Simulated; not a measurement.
# Phonon-limited resistivity of ZrTa2 in the C11b ordering

Wanted: the electron–phonon coupling λ, α²F(ω) and the phonon-limited resistivity of ZrTa2 in the C11b ordering, on meshes from cheap to dear.

Method: DFT PBEsol, scalar-relativistic, plane waves, PAW.

This is a report of a sequence of runs, with most program output left out.

The structure was built from a prototype and need not be the compound's stable phase.

## 1. The starting structure

The structure is tetragonal, space group I4/mmm (No. 139). The conventional cell has a = 3.411 Å, b = 3.411 Å, c = 10.232 Å, α = 90.00°, β = 90.00°, γ = 90.00°. Zr has 8 Ta at 2.95 Å nearest. Ta has 4 Zr at 2.95 Å and 4 Ta at 2.95 Å nearest. Farther neighbours are not listed.

Structure file:

```cif
data_structure
_symmetry_space_group_name_H-M 'P 1'
_symmetry_Int_Tables_number 1
_cell_length_a 3.4106
_cell_length_b 3.4106
_cell_length_c 5.6558
_cell_angle_alpha 72.452
_cell_angle_beta 72.452
_cell_angle_gamma 90.000
_cell_volume 59.51
loop_
_atom_site_label
_atom_site_type_symbol
_atom_site_fract_x
_atom_site_fract_y
_atom_site_fract_z
_atom_site_occupancy
Zr1 Zr 0.00000 0.00000 0.00000 1
Ta2 Ta 0.66667 0.66667 0.66667 1
Ta3 Ta 0.33333 0.33333 0.33333 1
```

## 2. Rough relaxation

The start is far from rest, so a relaxation with loose thresholds does the first part.

File input.yaml:

```yaml
crystal:
  lattice:
    - [3.4106, 0.0, 0.0]
    - [0.0, 3.4106, 0.0]
    - [1.7053, 1.7053, 5.11591]
  atoms:
    - { symbol: Zr, position: [0.0, 0.0, 0.0] }
    - { symbol: Ta, position: [0.66666667, 0.66666667, 0.66666667] }
    - { symbol: Ta, position: [0.33333333, 0.33333333, 0.33333333] }
kpoints:
  mp_grid: { grid: [6, 6, 6] }
hamiltonian:
  xc: pbesol
scf:
  occupations: { method: gaussian, width: 0.1 }
output:
  forces: true
  stress: true
  eigenvalues: true
relax:
  adjacent_minimum: "off"
  f_tol: 0.05
  max_steps: 80
  cell: { stress_tol: 0.5 }
```

Started as:

```console
dft run input.yaml --threads 4 --pin off --max-ram 8192MiB --backend cpu --events-out ev --progress --plain --runs-dir out
```

Wall time 2.9 s (4 threads of Intel Xeon Platinum 8559C (Emerald Rapids), shared host); peak memory 0.47 GiB.

Step by step:

```tsv
step	energy less that of the first step (eV)	largest force component (eV/Å)	pressure (GPa)	volume (Å³)
1	0.0000	1.3447	-7.76	59.51
2	-0.0728	1.3590	14.87	53.72
3	-0.2744	0.4520	-2.66	58.21
4	-0.2936	0.0648	-0.48	57.67
5	-0.2940	0.0231	-0.05	57.57
6*	-0.2936	0.0234	-0.06	57.57
```

Relaxation steps marked * repeat the geometry before them on a plane-wave basis chosen anew for their cell, so energy and pressure can jump there.

The run keeps the 16 symmetry operations that it works with, so distortions that break them were not tested.

```tsv
conventional cell, symmetrised	before	after	change
a (Å)	3.411	3.359	-1.5 %
b (Å)	3.411	3.359	-1.5 %
c (Å)	10.232	10.204	-0.3 %
volume (Å³/atom)	19.84	19.19	-3.3 %
```

The atoms that moved most (Å, as changes of fractional coordinates times the final cell):

```tsv
atom	dx	dy	dz	length
Ta2	0.000	0.000	-0.149	0.149
Ta3	0.000	0.000	0.149	0.149
```

Final coordinates:

```cif
data_structure
_symmetry_space_group_name_H-M 'P 1'
_symmetry_Int_Tables_number 1
_cell_length_a 3.3591
_cell_length_b 3.3591
_cell_length_c 5.6279
_cell_angle_alpha 72.636
_cell_angle_beta 72.636
_cell_angle_gamma 90.000
_cell_volume 57.57
loop_
_atom_site_label
_atom_site_type_symbol
_atom_site_fract_x
_atom_site_fract_y
_atom_site_fract_z
_atom_site_occupancy
Zr1 Zr 0.00000 0.00000 0.00000 1
Ta2 Ta 0.68128 0.68128 0.63745 1
Ta3 Ta 0.31872 0.31872 0.36255 1
```

This step gave:

```
pressure          : -0.06103 GPa
volume per atom   : 19.19 Å³
metallic on mesh  : yes
gap on the k-mesh : 0 eV
```

The largest force is now 0.023 eV/Å and the largest stress component 0.097 GPa.

## 3. Relaxing cell and atoms

The structure is brought to rest under this functional.

File input.yaml:

```yaml
crystal:
  lattice:
    - [3.3590791477, 0.0, 0.0]
    - [0.0, 3.3590791477, 0.0]
    - [1.6795395739, 1.6795395739, 5.1020700116]
  atoms:
    - { symbol: Zr, position: [0.0, 0.0, 0.0] }
    - { symbol: Ta, position: [0.6812758904, 0.6812758904, 0.6374482193] }
    - { symbol: Ta, position: [0.3187241096, 0.3187241096, 0.3625517807] }
kpoints:
  mp_grid: { grid: [10, 10, 10] }
hamiltonian:
  xc: pbesol
scf:
  occupations: { method: gaussian, width: 0.1 }
output:
  forces: true
  stress: true
  eigenvalues: true
  write_density: true
  write_potential: true
  elf: true
  volumetric_format: npy
relax:
  adjacent_minimum: "off"
  f_tol: 0.005
  max_steps: 80
  cell: { stress_tol: 0.05 }
```

Wall time 5.8 s (4 threads); peak memory 0.54 GiB.

Step by step:

```tsv
step	energy less that of the first step (eV)	largest force component (eV/Å)	pressure (GPa)	volume (Å³)
1	0.0000	0.1222	0.08	57.57
2	-0.0010	0.1696	-0.20	57.42
3	-0.0030	0.0104	0.06	57.47
4	-0.0030	0.0003	-0.03	57.50
5	-0.0030	0.0002	-0.03	57.50
```

The log counts 1 steps on a newly chosen plane-wave basis, not all of them marked here; energy and pressure can jump at such steps.

```tsv
conventional cell, symmetrised	before	after	change
a (Å)	3.359	3.343	-0.5 %
b (Å)	3.359	3.343	-0.5 %
c (Å)	10.204	10.289	+0.8 %
volume (Å³/atom)	19.19	19.17	-0.1 %
```

Final coordinates:

```xyz
3
Lattice="3.3432 0.0000 0.0000 0.0000 3.3432 0.0000 1.6716 1.6716 5.1444" Properties=species:S:1:pos:R:3 pbc="T T T"
Zr    0.0000    0.0000    0.0000
Ta    3.3432    3.3432    3.2887
Ta    1.6716    1.6716    1.8557
```

Numbers from this step:

- pressure: -0.02788 GPa
- volume per atom: 19.17 Å³

ELF in the ac plane of the conventional cell at fractional y = 0.000, with atoms of Zr and Ta within 0.2 Å of it. It is the smooth field of the valence electrons, not physical close to the nuclei.

Ten even steps from '0' (0.17) to '9' (0.76), each cell a mean:
```
58972012103897
87520144311367
00013455542100
12455544555532
01245544555421
43212455532134
67741145311587
03861024202772
67741134301587
43211355421134
11233444443211
55554322234555
44444322334444
00113445432100
76521245421256
35851034202685
14861034202773
77621255421477
11123555543211
12456544456532
01245555554321
22111355531012
99841123201699
15983001004984
```
Columns run along a (3.3 Å), rows up along c (10.3 Å), edges of the conventional cell, whose origin can differ from the input's. Atoms in or near the plane, at fractional coordinates: Zr at (0.00, 0.00), Ta at (0.00, 0.32), Ta at (0.00, 0.68).

Electrostatic potential energy in the ac plane of the conventional cell at fractional y = 0.000, with atoms of Zr and Ta within 0.2 Å of it. With pseudopotentials it is smooth inside the atoms' cores, unlike the true potential.

Ten even steps from '0' (-58 eV) to '9' (19 eV), each cell a mean:
```
00358999997520
45689999998765
88999999999998
99999999999999
99999999999999
66789999999876
12468999997632
00257999987410
12468999997632
66789999999876
99999999999999
99999999999999
99999999999999
88999999999988
45679999998765
01368999987520
00357999987510
34578999998754
78899999999987
99999999999999
99999999999999
78899999999987
23578999998642
00257999987410
```
Columns run along a (3.3 Å; values clipped at the 3rd and 97th percentile), rows up along c (10.3 Å), edges of the conventional cell, whose origin can differ from the input's. Atoms in or near the plane, at fractional coordinates: Zr at (0.00, 0.00), Ta at (0.00, 0.32), Ta at (0.00, 0.68).

Valence density in the ac plane of the conventional cell at fractional y = 0.000, with atoms of Zr and Ta within 0.2 Å of it. It is the smooth field of the valence electrons, not physical close to the nuclei.

Values in e/Å³, 24 rows by 14 columns, each cell a mean:
```
3.8 3.8 2.9 1.5 0.5 0.2 0.2 0.2 0.2 0.3 0.7 1.9 3.4 3.9
2.1 1.8 1.1 0.6 0.3 0.2 0.2 0.2 0.2 0.2 0.3 0.7 1.3 1.9
0.4 0.3 0.3 0.2 0.2 0.2 0.2 0.2 0.2 0.2 0.2 0.2 0.3 0.3
0.2 0.2 0.2 0.2 0.2 0.2 0.2 0.2 0.2 0.2 0.2 0.2 0.2 0.2
0.3 0.3 0.3 0.3 0.3 0.2 0.2 0.2 0.2 0.2 0.3 0.3 0.3 0.3
1.5 1.2 0.8 0.5 0.3 0.3 0.3 0.2 0.3 0.3 0.4 0.5 0.9 1.3
4.0 3.8 2.7 1.3 0.5 0.3 0.3 0.2 0.3 0.3 0.6 1.7 3.2 3.9
3.6 4.3 3.8 2.0 0.7 0.3 0.2 0.2 0.2 0.4 0.9 2.5 4.2 4.1
4.0 3.8 2.6 1.2 0.5 0.3 0.2 0.2 0.2 0.3 0.6 1.6 3.1 3.9
1.3 1.1 0.7 0.4 0.3 0.2 0.2 0.2 0.2 0.2 0.3 0.5 0.8 1.2
0.3 0.2 0.2 0.2 0.2 0.2 0.2 0.2 0.2 0.2 0.2 0.2 0.2 0.2
0.2 0.2 0.2 0.2 0.2 0.2 0.2 0.2 0.2 0.2 0.2 0.2 0.2 0.2
0.2 0.2 0.2 0.2 0.2 0.2 0.2 0.2 0.2 0.2 0.2 0.2 0.2 0.2
0.4 0.4 0.3 0.2 0.2 0.2 0.2 0.2 0.2 0.2 0.2 0.3 0.3 0.4
2.5 2.1 1.3 0.6 0.3 0.2 0.2 0.2 0.2 0.2 0.4 0.8 1.6 2.2
4.1 4.2 3.3 1.6 0.6 0.3 0.2 0.2 0.2 0.3 0.8 2.1 3.8 4.2
3.8 4.3 3.7 1.9 0.6 0.3 0.2 0.2 0.2 0.4 0.9 2.4 4.1 4.2
3.2 2.9 1.8 0.9 0.4 0.3 0.3 0.2 0.3 0.3 0.5 1.1 2.2 3.0
0.7 0.6 0.5 0.3 0.3 0.3 0.2 0.2 0.2 0.3 0.3 0.4 0.5 0.6
0.2 0.2 0.2 0.2 0.2 0.2 0.2 0.2 0.2 0.2 0.2 0.2 0.2 0.2
0.2 0.2 0.2 0.2 0.2 0.2 0.2 0.2 0.2 0.2 0.2 0.2 0.2 0.2
0.7 0.6 0.4 0.3 0.2 0.2 0.2 0.2 0.2 0.2 0.2 0.3 0.5 0.6
3.2 2.8 1.8 0.9 0.4 0.2 0.2 0.2 0.2 0.3 0.5 1.1 2.2 2.9
3.4 3.9 3.4 1.7 0.6 0.2 0.2 0.2 0.2 0.3 0.8 2.2 3.8 3.8
```
Columns run along a (3.3 Å), rows up along c (10.3 Å), edges of the conventional cell, whose origin can differ from the input's. Atoms in or near the plane, at fractional coordinates: Zr at (0.00, 0.00), Ta at (0.00, 0.32), Ta at (0.00, 0.68).

The largest force is now 2.3e-4 eV/Å and the largest stress component 0.031 GPa.

## 4. Relaxing tightly for phonons

Phonons are second derivatives about the minimum, so the remaining forces must be small: the thresholds are tightened.

File input.yaml:

```yaml
crystal:
  lattice:
    - [3.3431556806, 0.0, 0.0]
    - [0.0, 3.3431556806, 0.0]
    - [1.6715778403, 1.6715778403, 5.1444329151]
  atoms:
    - { symbol: Zr, position: [0.0, 0.0, 0.0] }
    - { symbol: Ta, position: [0.6803598442, 0.6803598442, 0.6392803117] }
    - { symbol: Ta, position: [0.3196401558, 0.3196401558, 0.3607196883] }
kpoints:
  mp_grid: { grid: [8, 8, 8] }
hamiltonian:
  xc: pbesol
scf:
  occupations: { method: methfessel_paxton, width: 0.2 }
output:
  forces: true
  stress: true
  eigenvalues: true
relax:
  adjacent_minimum: "off"
  f_tol: 0.001
  max_steps: 60
  cell: { stress_tol: 0.01 }
```

Run time: 4.3 s. Hardware: 4 threads; peak memory 0.51 GiB; 15 s of CPU time.

The steps of the relaxation:

```tsv
step	energy less that of the first step (eV)	largest force component (eV/Å)	pressure (GPa)	volume (Å³)
1	0.0000	0.0456	-0.19	57.50
2	0.0003	0.0908	0.40	57.36
3	-0.0006	0.0000	-0.05	57.47
4	-0.0006	0.0016	0.01	57.44
5	-0.0006	0.0004	0.00	57.45
6	-0.0006	0.0004	0.00	57.45
```

The log counts 1 steps on a newly chosen plane-wave basis, not all of them marked here; energy and pressure can jump at such steps. Relaxation step 2 was tried and not accepted.

```tsv
conventional cell, symmetrised	before	after	change
a (Å)	3.343	3.348	+0.2 %
b (Å)	3.343	3.348	+0.2 %
c (Å)	10.289	10.248	-0.4 %
volume (Å³/atom)	19.17	19.15	-0.1 %
```

Final coordinates:

```xyz
3
Lattice="3.3483 0.0000 0.0000 0.0000 3.3483 0.0000 1.6742 1.6742 5.1242" Properties=species:S:1:pos:R:3 pbc="T T T"
Zr    0.0000    0.0000    0.0000
Ta    3.3483    3.3483    3.2736
Ta    1.6742    1.6742    1.8506
```

Numbers from this step:

| Item | Value |
| --- | --- |
| pressure | -2.06e-4 GPa |
| volume per atom | 19.15 Å³ |

The largest force is now 3.7e-4 eV/Å and the largest stress component 0.0024 GPa, small enough for phonons.

## 5. Phonons: q 2×2×2, k 6×6×6

Couplings are defined for a stable lattice alone, so phonons come first.

File input.yaml:

```yaml
crystal:
  lattice:
    - [3.3483098018, 0.0, 0.0]
    - [0.0, 3.3483098018, 0.0]
    - [1.6741549009, 1.6741549009, 5.124188224]
  atoms:
    - { symbol: Zr, position: [0.0, 0.0, 0.0] }
    - { symbol: Ta, position: [0.6805744439, 0.6805744439, 0.6388511123] }
    - { symbol: Ta, position: [0.3194255561, 0.3194255561, 0.3611488877] }
kpoints:
  mp_grid: { grid: [6, 6, 6] }
hamiltonian:
  xc: pbesol
scf:
  occupations: { method: methfessel_paxton, width: 0.2 }
output:
  eigenvalues: true
phonons:
  method: dfpt
  qmesh: [2, 2, 2]
  temperatures: { t_max: 1000, t_step: 50 }
  qpath:
    path:
      - [[0.0, 0.0, 0.0], [0.5, 0.5, 0.5], [0.5, 0.5, 0.75], [0.5, 0.0, 0.5], [0.0, 0.0, 0.0], [0.0, 0.0, 0.5], [0.44662829, 0.0, 0.72331414]]
      - [[0.55337171, 0.0, 0.27668586], [0.0, 0.0, 0.0]]
      - [[0.5, 0.5, 0.5], [0.55337171, 0.44662829, 0.5]]
      - [[0.44662829, 0.44662829, 0.94662829], [0.0, 0.0, 0.5]]
    npoints: 10
```

Wall time 25 s (4 threads); peak memory 0.77 GiB.

Numbers from this step:

| Quantity | Value |
| --- | --- |
| zero point energy | 0.06144 eV/cell |
| share of imaginary modes in the plain interpolation between solved wavevectors | 0.0025 |
| highest frequency, solved or plainly interpolated | 177.3 cm⁻¹ |

Solved on the 2×2×2 mesh alone; all other wavevectors are interpolated. Phonon branches along the path, in cm⁻¹:

```tsv
point	branch 1	branch 2	branch 3	branch 4	branch 5	branch 6	branch 7	branch 8	branch 9
Γ	0	0	0	144	144	145	146	146	177
halfway	59	86	87	105	120	135	140	142	151
X	68	78	80	106	110	120	139	150	152
halfway	69	76	78	108	112	119	141	148	152
P	72	72	76	110	116	116	144	144	151
halfway	52	83	89	108	116	125	130	136	158
N	18	81	100	102	115	124	129	135	164
halfway	52	56	71	110	126	133	147	148	164
Γ	0	0	0	144	144	145	146	146	177
halfway	26	26	53	112	112	130	164	164	174
M	53	53	80	80	89	103	169	169	169
halfway	50	54	84	93	102	108	153	158	166
S	-22	70	105	112	116	122	124	140	159
jump to S0	-22	70	105	112	116	122	124	140	159
halfway	53	70	71	107	126	137	145	150	158
Γ	0	0	0	144	144	145	146	146	177
jump to X	68	78	80	106	110	120	139	150	152
halfway	68	76	81	105	111	120	139	150	152
R	69	74	84	103	113	120	138	150	152
jump to G	69	74	84	103	113	120	138	150	152
halfway	43	71	78	101	110	112	144	154	160
M	53	53	80	80	89	103	169	169	169
```

Lowest modes at the softest wavevector of the mesh. Modes at q = (0.000, 0.500, 0.000), with each element's share of the kinetic energy:

```tsv
mode	frequency (cm⁻¹)	Zr %	Ta %
1	17.6	5	95
2	81.4	0	100
3	100.1	4	96
4	101.7	85	15
5	115.2	0	100
6	124.5	0	100
```

Displacements in mode 1 (17.6 cm⁻¹), the largest set to 1, in the home cell:
```
Zr1  0.00  0.51 -0.02
Ta2  0.00  0.47 -1.00
Ta3  0.00 -0.47  1.00
```

Displacements in mode 6 (124.5 cm⁻¹), the largest set to 1, in the home cell:
```
Zr1  0.00  0.00  0.00
Ta2  0.00 -1.00  0.90
Ta3  0.00 -1.00  0.90
```

Among the solved wavevectors the lowest mode, translations apart, is 17.6 cm⁻¹, so these are real on this k mesh.

## 6. Electron–phonon run: q 2×2×2, k 6×6×6, scattering 8×8×8

The cheapest meshes give a first estimate and the cost of a run.

input.yaml: that of step 5 with these lines changed.

```diff
@@ -28 +28,5 @@
     npoints: 10
+  electrical_resistivity:
+    mesh: [8, 8, 8]
+    temperatures: [20.0, 50.0, 77.0, 100.0, 150.0, 200.0, 300.0, 400.0, 600.0, 800.0]
+  electron_occupations: "off"
```

Run time: 32 s. Hardware: 4 threads; peak memory 0.79 GiB.

The run ended with an error.

The program's message: “electrical resistivity: the mode of lowest frequency at the wavevector [0.0000, 0.3750, -0.3750] is imaginary, -15.46 cm⁻¹ (written negative): every mode at the wavevectors of the force constants' own …”

The run stops because a mode is imaginary on the scattering mesh, where no scattering rate is defined; denser k meshes, other smearings and, between solved wavevectors, finer q meshes show whether the instability is real.

## 7. Electron–phonon run: q 2×2×2, k 8×8×8, scattering 12×12×12

The next rung changes the k mesh of the density and its response; the scattering mesh, which samples the Fermi surface.

input.yaml: that of step 6 with these lines changed.

```diff
@@ -10,3 +10,3 @@
 kpoints:
-  mp_grid: { grid: [6, 6, 6] }
+  mp_grid: { grid: [8, 8, 8] }
 hamiltonian:
@@ -29,4 +29,3 @@
   electrical_resistivity:
-    mesh: [8, 8, 8]
+    mesh: [12, 12, 12]
     temperatures: [20.0, 50.0, 77.0, 100.0, 150.0, 200.0, 300.0, 400.0, 600.0, 800.0]
-  electron_occupations: "off"
```

It took 2 min on 4 threads; peak memory 1.7 GiB; 7.3 min of CPU time.

Numbers from this step:

| Property | Result |
| --- | --- |
| zero point energy | 0.06681 eV/cell |
| share of imaginary modes in the plain interpolation between solved wavevectors | 0 |
| highest frequency, solved or plainly interpolated | 175.8 cm⁻¹ |
| Debye temperature (second moment) | 232 K |
| resistivity at 300 K | 33.22 μΩ cm, mean of the axes |
| coupling constant λ | 0.924 |
| density of states at the Fermi level | 1.871 states/eV a spin and cell |
| log mean phonon energy ħω_log | 13.13 meV |
| transport coupling constant λ_tr | 0.8901, 0.8901, 0.8821 (xx, yy, zz) |
| Drude plasma energy | 6.22, 6.22, 4.65 eV (xx, yy, zz) |
| resistivity times mean free path | 6.029, 6.029, 10.22 × 10⁻¹⁶ Ω m² (xx, yy, zz) |
| second-moment phonon energy ħω₂ | 14.74 meV, from the broadened α²F curve |

The Eliashberg function α²F has structure finer than the step of the table below, so its rows give means over 0.5 meV, whole bins alone (the curve runs from 0.085 to 21.7 meV). Peaks (meV: height): α²F 10.47: 0.387, 15.41: 1.10, 16.26: 1.08, 18.98: 1.06, 20.17: 0.697; α²F tr 10.47: 0.382, 15.41: 1.16, 16.26: 1.10, 18.81: 1.01, 20.17: 0.651.

Table of Eliashberg function α²F by phonon energy; means over each step:

```tsv
phonon energy (meV)	α²F	α²F tr
1.0	1.1e-4	4.6e-5
1.5	5.4e-4	2.3e-4
2.0	0.00153	6.7e-4
2.5	0.00342	0.00164
3.0	0.00601	0.00321
3.5	0.00879	0.00517
4.0	0.0123	0.00782
4.5	0.0168	0.0116
5.0	0.0224	0.0167
5.5	0.0304	0.0242
6.0	0.0609	0.0508
6.5	0.111	0.0973
7.0	0.142	0.127
7.5	0.164	0.150
8.0	0.178	0.169
8.5	0.212	0.205
9.0	0.279	0.267
9.5	0.297	0.293
10.0	0.333	0.332
10.5	0.372	0.368
11.0	0.328	0.324
11.5	0.275	0.275
12.0	0.237	0.230
12.5	0.261	0.242
13.0	0.233	0.214
13.5	0.174	0.159
14.0	0.203	0.187
14.5	0.366	0.361
15.0	0.807	0.819
15.5	0.922	0.962
16.0	0.783	0.817
16.5	0.668	0.650
17.0	0.438	0.386
17.5	0.416	0.397
18.0	0.439	0.461
18.5	0.735	0.713
19.0	0.941	0.890
19.5	0.493	0.472
20.0	0.613	0.581
20.5	0.597	0.563
21.0	0.459	0.429
```

Resistivity, by row:

```tsv
T (K)	ρ_xx (μΩ cm)	ρ_yy	ρ_zz	ρ by Ziman's lowest order, mean	ρ by relaxation times, mean	within 2 % of the coarser mesh
20	0.07937	0.07937	0.1547	0.1622	0.1206	no
50	1.766	1.766	3.192	2.668	2.361	no
77	4.516	4.516	8.046	6.176	5.934	no
100	6.977	6.977	12.39	9.243	9.124	no
150	12.09	12.09	21.42	15.71	15.76	no
200	16.95	16.95	30.03	21.97	22.08	no
300	26.38	26.38	46.89	34.35	34.41	no
400	35.71	35.71	63.73	46.78	46.67	no
600	54.28	54.28	97.78	71.84	71.27	no
800	72.66	72.66	132.2	96.85	95.89	no
```

Some states were left unconverged by the eigensolver. By its own test the run is not converged in the mesh. λ = 0.924 and 33.2 μΩ cm at 300 K. The run's own test puts 54 % between its two finest meshes on the component of the resistivity at 300 K that moves most, so it is not converged.

(Part 1 of 2 ends here.)

[Logs are printed without paths, hosts, clocks, repeated set-up lines and the standing remarks that a program may print on its own settings, such as how far it seeks lower states.]

[Hosts, paths, dates, database ids (printed as entryN), source tags and the programs' standing remarks are cut or masked in the printed files.]
